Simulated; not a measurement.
# F on Ir(100): change of the work function

Wanted: Δφ(θ) for F/Ir(100), starting from the hollow site.

Calculated with an electronic-structure code; plane-wave DFT, PBE, built-in PAW, in the first sound run; inputs show where later runs differ.

## Step 1: Set-up

The cell holds 4 atoms: 4 Ir. Cell: a = 2.715 Å, b = 2.715 Å, c = 23.760 Å, α = 90.0°, β = 90.0°, γ = 90.0°. Vacuum lies along c.

## Step 2: The clean slab

The bare slab comes first, as the zero from which every change is counted. The two lowest layers are held at bulk places and the upper ones relax. The dipole correction removes the false field that a one-sided slab makes across the periodic vacuum, so each face gets a flat vacuum level of its own.

File input.yaml:

```yaml
crystal:
  lattice:
    - [2.7152900398, 0.0, 0.0]
    - [0.0, 2.7152900398, 0.0]
    - [0.0, 0.0, 23.76]
  atoms:
    - { symbol: Ir, position: [0.5, 0.5, 0.3787878788] }
    - { symbol: Ir, position: [0.0, 0.0, 0.4595959596] }
    - { symbol: Ir, position: [0.5, 0.5, 0.5404040404] }
    - { symbol: Ir, position: [0.0, 0.0, 0.6212121212] }
kpoints:
  mp_grid: { grid: [11, 11, 1] }
hamiltonian:
  xc: pbe
scf:
  occupations: { method: fermi_dirac, width: 0.1 }
  convergence: { dr2_threshold: 1.0e-08 }
efield:
  axis: 3
  dipole_correction: true
  ramp_position: 0.97
  ramp_width: 0.06
relax:
  f_tol: 0.02
  max_steps: 60
  constraints: [{ sites: [0, 1] }]
output:
  write_potential: true
  write_density: true
  volumetric_format: npy
```

On the command line:

```bash
$ dft run input.yaml --threads 4 --pin off --max-ram 12288MiB --backend cpu --events-out ev --progress --plain --runs-dir out
```

Numbers of over 12 decimals in the logs are rounded to 6 here.

Output:

```text
Engine: dft, aarch64-unknown-linux-gnu
Pseudopotentials: kind: paw
Pseudopotential: Ir, paw, valence charge 17, recommended cutoff 420 eV (normal), Ir.paw
Functional definition: PBE
  parameter kappa = 0.804
  parameter beta = 0.066725
  exchange = pbe_x(kappa = kappa, mu = beta*pi^2/3)
  correlation = pbe_c(beta = beta)
Crystal: 4 atoms, lattice volume = 175.178 Å³
Basis set: ecut = 420 eV, 3491 PW (Γ), exchange–correlation on 40×40×320 points (8 copies of the dense FFT grid, shifted against one another)
Bands: 41, of which v1, the nominal top of the filled ones, is band 34 counted from 1 (33 counted from 0)
Symmetry: 8 space group operations
k-points: 21 of 121
Non-local potential: Ir, projectors of the file, l = 0: 3, l = 1: 2, l = 2: 2, l = 3: 1
PAW form: soft (Blöchl's): semilocal exchange-correlation on the pseudo side does not see the compensation charge
PAW one-centre angular grid: Ir, 590 points (default); XC on 64 Gauss nodes
Initial density: superposition of atomic densities (neutral atoms: chi_scale 0, normalization atom), corrected by the library's trained network
Initial wavefunctions: pseudopotential atomic-orbital guess
Functional: x = pbe(κ = 0.804, μ = 0.219515), c = pbe(β = 0.066725)
SCF iter   1: F=—  HF=-47738.584378 eV  |F-HF|=—  |Δ(HF+E_count)|=         —  Δρ=7.02e-3  dr2=6.47e-1  ethr=1.77e-3  p=0.000 e·Å  D=3.95e-14 V/Å  ΔV_dip=-0.00 eV  dr2_dipole=9.02e-7  V_vac-E_F(+/−)=5.13/5.13 eV  ⟨swp⟩=8.0  Hψ=3854  notcnv=0
efield: sawtooth ramp at fractional position 0.9700 (set: `efield.ramp_position`, or a place that a band, a saddle search or an elastic batch's reference lends), width 0.0600; the density the first Hamiltonian is built on has a dipole p = 0.000 e·Å; the dipole correction subtracts the counter field D = 3.95e-14 V/Å, which shifts the + side's vacuum level by -0.00 eV against the − side's; the planar-averaged density in the ramp window peaks in size at 9.4e-7 e/Å³
preconditioner: auto → LDOS  [metal: Δε(μ)=0.019 eV  Ē_g=5.964 eV  σ=0.100 eV  W_gap=0.05  n_scr=28 (ndim 8)  ℏωp=16.8 eV  f_vac=0.604  D(μ)=5.51/eV (n_scr^D=38)  β→1.0]
SCF iter   2: F=—  HF=-47738.564762 eV  |F-HF|=—  |Δ(HF+E_count)|=   1.96e-2  Δρ=3.60e-3  dr2=3.62e-2  ethr=9.52e-4  p=-0.000 e·Å  D=-5.24e-5 V/Å  ΔV_dip=0.00 eV  dr2_dipole=8.06e-7  V_vac-E_F(+/−)=5.47/5.47 eV  ⟨swp⟩=2.4  Hψ=1196  notcnv=0  defer=1
SCF iter   3: F=—  HF=-47738.564215 eV  |F-HF|=—  |Δ(HF+E_count)|=   5.47e-4  Δρ=2.20e-3  dr2=2.18e-2  ethr=5.32e-5  p=-0.000 e·Å  D=-8.48e-6 V/Å  ΔV_dip=0.00 eV  dr2_dipole=7.93e-8  V_vac-E_F(+/−)=5.45/5.45 eV  ⟨swp⟩=3.1  Hψ=1782  notcnv=0  defer=1
SCF iter   4: F=—  HF=-47738.560132 eV  |F-HF|=—  |Δ(HF+E_count)|=   4.08e-3  Δρ=3.44e-4  dr2=3.36e-4  ethr=3.20e-5  p=-0.000 e·Å  D=-1.22e-5 V/Å  ΔV_dip=0.00 eV  dr2_dipole=3.88e-8  V_vac-E_F(+/−)=5.51/5.51 eV  ⟨swp⟩=2.0  Hψ=1265  notcnv=0  defer=1
SCF iter   5: F=—  HF=-47738.560147 eV  |F-HF|=—  |Δ(HF+E_count)|=   1.46e-5  Δρ=1.58e-4  dr2=1.77e-4  ethr=4.94e-7  p=-0.000 e·Å  D=-6.36e-6 V/Å  ΔV_dip=0.00 eV  dr2_dipole=6.21e-9  V_vac-E_F(+/−)=5.53/5.53 eV  ⟨swp⟩=3.0  Hψ=1658  notcnv=0  defer=1
SCF iter   6: F=—  HF=-47738.560133 eV  |F-HF|=—  |Δ(HF+E_count)|=   1.41e-5  Δρ=5.79e-5  dr2=8.80e-6  ethr=2.60e-7  p=-0.000 e·Å  D=-8.21e-7 V/Å  ΔV_dip=0.00 eV  dr2_dipole=2.73e-10  V_vac-E_F(+/−)=5.55/5.55 eV  ⟨swp⟩=2.0  Hψ=1260  notcnv=0  defer=1
SCF iter   7: F=—  HF=-47738.560160 eV  |F-HF|=—  |Δ(HF+E_count)|=   2.71e-5  Δρ=1.69e-5  dr2=6.58e-7  ethr=1.29e-8  p=-0.000 e·Å  D=-2.67e-7 V/Å  ΔV_dip=0.00 eV  dr2_dipole=1.93e-10  V_vac-E_F(+/−)=5.55/5.55 eV  ⟨swp⟩=2.8  Hψ=1533  notcnv=0  defer=1
SCF iter   8: F=—  HF=-47738.560161 eV  |F-HF|=—  |Δ(HF+E_count)|=   1.75e-6  Δρ=5.59e-6  dr2=7.30e-8  ethr=9.67e-10  p=-0.000 e·Å  D=-9.43e-8 V/Å  ΔV_dip=0.00 eV  dr2_dipole=8.72e-12  V_vac-E_F(+/−)=5.55/5.55 eV  ⟨swp⟩=2.4  Hψ=1435  notcnv=0  defer=1
SCF iter   9: F=-47738.560162 eV  HF=-47738.560161 eV  |F-HF|=1.85e-8  |Δ(HF+E_count)|=   9.74e-8  Δρ=1.56e-6  dr2=4.81e-9  ethr=1.47e-11  p=-0.000 e·Å  D=-5.35e-8 V/Å  ΔV_dip=0.00 eV  dr2_dipole=1.84e-12  V_vac-E_F(+/−)=5.55/5.55 eV  ⟨swp⟩=11.0  Hψ=6819  notcnv=0
SCF 1 converged in 9 iterations: F = -47738.560162 eV  dr2 = 4.81e-9
  greatest PAW one-centre occupation: 1.000 electrons in one spin orbital (limit 2), on the Ir atom at site 1 (counted from 0), in its partial waves of l = 0
relax step   1: F+E_penalty+E_count = -47738.56016151 eV  Δ(F+E_penalty+E_count) = +0.000e0 eV  max|allowed force component| = 8.575e-1 eV/Å  Δτ_max = 0.0000 Å  (9 SCF iters, accepted)
Initial density: handed on by an earlier stage of this run
Initial wavefunctions: those handed on with the density
iter 1 solved again at ethr=2.87e-4 eV; its pass at ethr=3.10e-3 eV (dr2=1.95e-1 eV) is discarded
SCF iter   1: F=—  HF=-47738.577542 eV  |F-HF|=—  |Δ(HF+E_count)|=         —  Δρ=5.24e-3  dr2=1.84e-1  ethr=2.87e-4  p=0.000 e·Å  D=1.64e-8 V/Å  ΔV_dip=-0.00 eV  dr2_dipole=5.01e-2  V_vac-E_F(+/−)=5.53/5.53 eV  ⟨swp⟩=2.0  Hψ=3250  notcnv=0  defer=1
efield: sawtooth ramp at fractional position 0.9700 (set: `efield.ramp_position`, or a place that a band, a saddle search or an elastic batch's reference lends), width 0.0600; the density the first Hamiltonian is built on has a dipole p = 0.000 e·Å; the dipole correction subtracts the counter field D = 1.64e-8 V/Å, which shifts the + side's vacuum level by -0.00 eV against the − side's; the planar-averaged density in the ramp window peaks in size at 5.0e-6 e/Å³
preconditioner: auto → LDOS  [metal: Δε(μ)=0.011 eV  Ē_g=6.069 eV  σ=0.100 eV  W_gap=0.03  n_scr=28 (ndim 8)  ℏωp=16.8 eV  f_vac=0.605  D(μ)=5.74/eV (n_scr^D=38)  β→1.0]
SCF iter   2: F=—  HF=-47738.577170 eV  |F-HF|=—  |Δ(HF+E_count)|=   3.72e-4  Δρ=2.77e-3  dr2=3.07e-2  ethr=2.71e-4  p=0.002 e·Å  D=2.18e-3 V/Å  ΔV_dip=-0.05 eV  dr2_dipole=1.14e-4  V_vac-E_F(+/−)=5.53/5.58 eV  ⟨swp⟩=2.0  Hψ=1377  notcnv=0  defer=1
SCF iter   3: F=—  HF=-47738.569089 eV  |F-HF|=—  |Δ(HF+E_count)|=   8.08e-3  Δρ=5.76e-4  dr2=1.57e-3  ethr=4.51e-5  p=0.001 e·Å  D=8.77e-4 V/Å  ΔV_dip=-0.02 eV  dr2_dipole=2.30e-4  V_vac-E_F(+/−)=5.56/5.58 eV  ⟨swp⟩=2.4  Hψ=1384  notcnv=0  defer=1
SCF iter   4: F=—  HF=-47738.568847 eV  |F-HF|=—  |Δ(HF+E_count)|=   2.42e-4  Δρ=1.79e-4  dr2=1.32e-4  ethr=2.31e-6  p=0.001 e·Å  D=8.01e-4 V/Å  ΔV_dip=-0.02 eV  dr2_dipole=1.18e-5  V_vac-E_F(+/−)=5.56/5.58 eV  ⟨swp⟩=2.9  Hψ=1579  notcnv=0  defer=1
[...]
SCF iter   2: F=—  HF=-47738.586947 eV  |F-HF|=—  |Δ(HF+E_count)|=   1.00e-3  Δρ=1.24e-3  dr2=7.43e-3  ethr=9.36e-5  p=-0.000 e·Å  D=-9.14e-5 V/Å  ΔV_dip=0.00 eV  dr2_dipole=4.11e-4  V_vac-E_F(+/−)=5.58/5.58 eV  ⟨swp⟩=2.0  Hψ=1370  notcnv=0  defer=1
SCF iter   3: F=—  HF=-47738.585301 eV  |F-HF|=—  |Δ(HF+E_count)|=   1.65e-3  Δρ=2.94e-4  dr2=4.73e-4  ethr=1.09e-5  p=0.000 e·Å  D=3.75e-4 V/Å  ΔV_dip=-0.01 eV  dr2_dipole=1.06e-4  V_vac-E_F(+/−)=5.57/5.58 eV  ⟨swp⟩=2.8  Hψ=1483  notcnv=0  defer=1
SCF iter   4: F=—  HF=-47738.585261 eV  |F-HF|=—  |Δ(HF+E_count)|=   3.96e-5  Δρ=8.64e-5  dr2=2.12e-5  ethr=6.96e-7  p=0.000 e·Å  D=3.21e-4 V/Å  ΔV_dip=-0.01 eV  dr2_dipole=2.28e-6  V_vac-E_F(+/−)=5.57/5.58 eV  ⟨swp⟩=2.4  Hψ=1401  notcnv=0  defer=1
SCF iter   5: F=—  HF=-47738.585277 eV  |F-HF|=—  |Δ(HF+E_count)|=   1.60e-5  Δρ=3.51e-5  dr2=1.43e-6  ethr=3.12e-8  p=0.000 e·Å  D=3.84e-4 V/Å  ΔV_dip=-0.01 eV  dr2_dipole=2.01e-9  V_vac-E_F(+/−)=5.57/5.58 eV  ⟨swp⟩=2.3  Hψ=1298  notcnv=0  defer=1
SCF iter   6: F=—  HF=-47738.585293 eV  |F-HF|=—  |Δ(HF+E_count)|=   1.52e-5  Δρ=9.20e-6  dr2=2.52e-7  ethr=2.11e-9  p=0.000 e·Å  D=4.40e-4 V/Å  ΔV_dip=-0.01 eV  dr2_dipole=2.51e-9  V_vac-E_F(+/−)=5.56/5.58 eV  ⟨swp⟩=2.2  Hψ=1520  notcnv=0  defer=1
SCF iter   7: F=—  HF=-47738.585293 eV  |F-HF|=—  |Δ(HF+E_count)|=   4.83e-7  Δρ=3.72e-6  dr2=4.57e-8  ethr=3.70e-10  p=0.000 e·Å  D=4.57e-4 V/Å  ΔV_dip=-0.01 eV  dr2_dipole=1.19e-11  V_vac-E_F(+/−)=5.56/5.57 eV  ⟨swp⟩=2.6  Hψ=1464  notcnv=0  defer=1
SCF iter   8: F=-47738.585293 eV  HF=-47738.585293 eV  |F-HF|=1.39e-8  |Δ(HF+E_count)|=   5.83e-8  Δρ=1.26e-6  dr2=5.39e-9  ethr=1.47e-11  p=0.000 e·Å  D=4.76e-4 V/Å  ΔV_dip=-0.01 eV  dr2_dipole=2.74e-10  V_vac-E_F(+/−)=5.56/5.57 eV  ⟨swp⟩=11.1  Hψ=6625  notcnv=0
SCF 3 converged in 8 iterations: F = -47738.585293 eV  dr2 = 5.39e-9
relax step   3: F+E_penalty+E_count = -47738.58529312 eV  Δ(F+E_penalty+E_count) = -1.642e-2 eV  max|allowed force component| = 3.401e-2 eV/Å  Δτ_max = 0.0287 Å  (8 SCF iters, accepted)
[...]
relax step   4: F+E_penalty+E_count = -47738.58520070 eV  Δ(F+E_penalty+E_count) = +9.242e-5 eV  max|allowed force component| = 2.848e-2 eV/Å  Δτ_max = 0.0091 Å  (7 SCF iters, rejected (line search))
SCF iter   1: F=—  HF=-47738.585376 eV  |F-HF|=—  |Δ(HF+E_count)|=         —  Δρ=3.78e-4  dr2=1.21e-3  ethr=1.42e-5  p=0.000 e·Å  D=5.01e-4 V/Å  ΔV_dip=-0.01 eV  dr2_dipole=3.97e-4  V_vac-E_F(+/−)=5.56/5.57 eV  ⟨swp⟩=2.1  Hψ=1721  notcnv=0  defer=1
efield: sawtooth ramp at fractional position 0.9700 (set: `efield.ramp_position`, or a place that a band, a saddle search or an elastic batch's reference lends), width 0.0600; the density the first Hamiltonian is built on has a dipole p = 0.000 e·Å; the dipole correction subtracts the counter field D = 5.01e-4 V/Å, which shifts the + side's vacuum level by -0.01 eV against the − side's; the planar-averaged density in the ramp window peaks in size at 4.2e-6 e/Å³
preconditioner: auto → LDOS  [metal: Δε(μ)=0.027 eV  Ē_g=6.023 eV  σ=0.100 eV  W_gap=0.07  n_scr=28 (ndim 8)  ℏωp=16.8 eV  f_vac=0.604  D(μ)=5.74/eV (n_scr^D=38)  β→1.0]
SCF iter   2: F=—  HF=-47738.585328 eV  |F-HF|=—  |Δ(HF+E_count)|=   4.80e-5  Δρ=1.09e-4  dr2=1.02e-4  ethr=1.77e-6  p=0.000 e·Å  D=4.51e-4 V/Å  ΔV_dip=-0.01 eV  dr2_dipole=2.77e-5  V_vac-E_F(+/−)=5.56/5.57 eV  ⟨swp⟩=2.0  Hψ=1367  notcnv=0  defer=1
SCF iter   3: F=—  HF=-47738.585330 eV  |F-HF|=—  |Δ(HF+E_count)|=   1.64e-6  Δρ=8.07e-5  dr2=2.26e-5  ethr=1.50e-7  p=0.000 e·Å  D=4.68e-4 V/Å  ΔV_dip=-0.01 eV  dr2_dipole=4.24e-8  V_vac-E_F(+/−)=5.56/5.57 eV  ⟨swp⟩=3.0  Hψ=1693  notcnv=0  defer=1
SCF iter   4: F=—  HF=-47738.585334 eV  |F-HF|=—  |Δ(HF+E_count)|=   3.92e-6  Δρ=1.43e-5  dr2=7.69e-7  ethr=3.33e-8  p=0.000 e·Å  D=4.52e-4 V/Å  ΔV_dip=-0.01 eV  dr2_dipole=1.37e-8  V_vac-E_F(+/−)=5.56/5.57 eV  ⟨swp⟩=2.4  Hψ=1450  notcnv=0  defer=1
SCF iter   5: F=—  HF=-47738.585351 eV  |F-HF|=—  |Δ(HF+E_count)|=   1.72e-5  Δρ=4.45e-6  dr2=3.67e-8  ethr=1.13e-9  p=0.000 e·Å  D=4.70e-4 V/Å  ΔV_dip=-0.01 eV  dr2_dipole=1.37e-9  V_vac-E_F(+/−)=5.56/5.57 eV  ⟨swp⟩=2.5  Hψ=1580  notcnv=0  defer=1
SCF iter   6: F=-47738.585351 eV  HF=-47738.585351 eV  |F-HF|=3.20e-8  |Δ(HF+E_count)|=   1.94e-7  Δρ=1.42e-6  dr2=7.64e-9  ethr=1.47e-11  p=0.000 e·Å  D=4.75e-4 V/Å  ΔV_dip=-0.01 eV  dr2_dipole=3.51e-10  V_vac-E_F(+/−)=5.56/5.57 eV  ⟨swp⟩=10.8  Hψ=6604  notcnv=0
SCF 5 converged in 6 iterations: F = -47738.585351 eV  dr2 = 7.64e-9
relax step   5: F+E_penalty+E_count = -47738.58535135 eV  Δ(F+E_penalty+E_count) = -5.823e-5 eV  max|allowed force component| = 3.086e-4 eV/Å  Δτ_max = 0.0035 Å  (6 SCF iters, accepted)
NSCF: frozen V_eff on 21 k-points
the band table was solved once a step of the walk had ended and its energy, with any forces and stress, was formed, with the checks that follow a solve (4278 applications of the Hamiltonian). They found nothing against the state; the energy, forces and stress were not computed again (output.eigenvalues in the input reference)
WARN: The output density's exchange-correlation potential varies sharply where the density is thin. Do not read a vacuum level from v_tot or v_xc, or from such a field of the output density. On a cell that repeats whose density bears no net charge and no dipole along the vacuum's axis use v_es (v_loc + v_h of the components); under efield.dipole_correction with no amplitude use v_es + v_field, which holds any externa [...]
SCF converged after 6 iterations
Free energy (F): -47738.585351 eV
Harris-Foulkes:  -47738.585351 eV  (|F-HF|=3.20e-8)
Internal energy: -47738.399720 eV  (E = F + TS)
E sigma→0 (E₀):  -47738.492536 eV
Entropy (-TS):   -0.185631 eV (-46.408 meV/atom)
Fermi energy:    4.533024 eV
Dipole field:    D = 0.000448 V/Å  (p = 0.000434 e·Å, saw-weighted, corrected)
Work function:   Φ+ = 5.5623 eV   Φ− = 5.5729 eV
Levels:          The Fermi level and band energies are counted from a zero that moves with the ramp; work functions are not
--- Per-component energies (eV) ---
  E_band       = -1742.847617
  E_kinetic    = 2485.639136
  E_local      = -108957.000631  (includes V_loc(G=0)·N_el)
  E_nonlocal   = 292.594750
  E_hartree    = 53278.981388
  E_xc         = -1067.334510
  E_vxc        = -1194.110120  (∫ρ·V_xc dr)
  E_paw        = -36893.863222  (= ΣΔE_a)
  E_vpaw       = -927.939207  (= ΣTr[D̂ρ^β])
  E_aug_tail   = 0.000225  (compensation charges beyond the density's cutoff)
  E_efield     = 0.000000  (sawtooth field / dipole correction)
  E_vefield    = -0.000236  (∫n·V_field dr)
  E_ewald      = 43122.583144
  E_smearing   = -0.185631  (= −TS)
  E_closure    = -0.000000  (closes the sum)
  Σ components = -47738.585351   (vs F -47738.585351, Δ=0.00e0)
--- Forces (eV/Å), atoms counted from 1 ---
  atom   1  Ir    -0.00000000     0.00000000     0.62766890
  atom   2  Ir     0.00000000     0.00000000    -0.62706378
  atom   3  Ir     0.00000000     0.00000000    -0.00030864
  atom   4  Ir     0.00000000     0.00000000    -0.00027224
  max |Σ_I F_I| component: 2.42e-5 eV/Å
--- Band table (eV; the first three rows and the last of 21) ---
  k-point 0: bands = [... 30 lower, 3.1853, 3.6896, 4.3762, 4.4577, 4.4577, 4.6555, 5.3321, 5.5797, ... 3 higher]
  k-point 1: bands = [... 30 lower, 3.2180, 3.5807, 3.6199, 3.8227, 4.5951, 4.8457, 5.0581, 5.4072, ... 3 higher]
  k-point 2: bands = [... 30 lower, 3.1187, 3.3343, 3.3944, 3.4710, 4.3844, 4.6736, 4.7374, 5.3763, ... 3 higher]
  k-point 20: bands = [... 30 lower, 4.9491, 5.0186, 5.5535, 5.8362, 6.3439, 6.5302, 7.4516, 8.8027, ... 3 higher]
--- Relaxed structure (5 steps of the walk, 4 accepted, 0 SCFs on fresh bases) ---
  F+E_penalty+E_count = -47738.58535135 eV   max|allowed force component| = 3.086e-4 eV/Å
  atoms:
    - { symbol: Ir, position: [0.5, 0.5, 0.3787878788] }
    - { symbol: Ir, position: [0.0, 0.0, 0.4595959596] }
    - { symbol: Ir, position: [0.5, 0.5, 0.542406] }
    - { symbol: Ir, position: [0, 0.0, 0.620517] }
```

Wall time 16 s (4 threads of Arm Neoverse V2, shared host); peak memory 0.48 GiB; 61 s of CPU time.

Step by step:

| step | energy less that of the first step (eV) | largest force component (eV/Å) |
| --- | --- | --- |
| 1 | 0.0000 | 0.8575 |
| 2 | -0.0087 | 0.6937 |
| 3 | -0.0251 | 0.0340 |
| 4 | -0.0250 | 0.0285 |
| 5 | -0.0252 | 0.0003 |

Relaxation step 4 was tried and not accepted.

Forces are held to the 8 operations that the run works with; a distortion that breaks them can't arise in this run.

The atoms that moved most (Å):

| atom | dx | dy | dz | length |
| --- | --- | --- | --- | --- |
| Ir3 | 0.000 | 0.000 | 0.048 | 0.048 |
| Ir4 | 0.000 | 0.000 | -0.017 | 0.017 |

The relaxed structure:

```xyz
4
Lattice="2.7153 0.0000 0.0000 0.0000 2.7153 0.0000 0.0000 0.0000 23.7600" Properties=species:S:1:pos:R:3
Ir    1.3576    1.3576    9.0000
Ir    0.0000    0.0000   10.9200
Ir    1.3576    1.3576   12.8876
Ir    0.0000    0.0000   14.7435
```

Numbers from this step:

- energy at zero smearing: -47738.4925 eV
- work function, upper face: 5.562 eV
- dipole along the normal: 4.34e-4 e·Å

Running mean over 1.92 Å of the planar mean; the ramp of the sawtooth is left out. The electron's electrostatic potential energy less the Fermi level by z:

| z (Å) | electron's electrostatic potential energy less the Fermi level (eV) |
| --- | --- |
| 3.0 | 5.57 |
| 3.5 | 5.57 |
| 4.0 | 5.57 |
| 4.5 | 5.57 |
| 5.0 | 5.57 |
| 5.5 | 5.56 |
| 6.0 | 5.52 |
| 6.5 | 5.36 |
| 7.0 | 4.75 |
| 7.5 | 2.22 |
| 8.0 | -3.50 |
| 8.5 | -9.50 |
| 9.0 | -12.3 |
| 9.5 | -13.0 |
| 10.0 | -13.2 |
| 10.5 | -13.3 |
| 11.0 | -13.3 |
| 11.5 | -13.1 |
| 12.0 | -13.0 |
| 12.5 | -13.3 |
| 13.0 | -13.7 |
| 13.5 | -14.0 |
| 14.0 | -13.9 |
| 14.5 | -13.2 |
| 15.0 | -11.5 |
| 15.5 | -6.72 |
| 16.0 | -0.288 |
| 16.5 | 3.91 |
| 17.0 | 5.14 |
| 17.5 | 5.46 |
| 18.0 | 5.53 |
| 18.5 | 5.55 |
| 19.0 | 5.56 |
| 19.5 | 5.56 |
| 20.0 | 5.56 |
| 20.5 | 5.56 |

The relaxation took 5 steps and lowered the energy by 0.025 eV; the largest force on the free atoms ends at 3.1e-4 eV/Å.

The work function of the upper face is 5.56 eV.

(Continued in part 2 of 4.)

[Logs are printed without paths, hosts, clocks, repeated set-up lines and the standing remarks that a program may print on its own settings, such as how far it seeks lower states.]

[Hosts, paths, dates, database ids (printed as entryN), source tags and the programs' standing remarks are cut or masked in the printed files.]

[Maps of the electrostatic potential energy from the program leave out the sawtooth potential of an applied field or a dipole correction, so their vacuum need not be flat; planar profiles and work functions include it.]
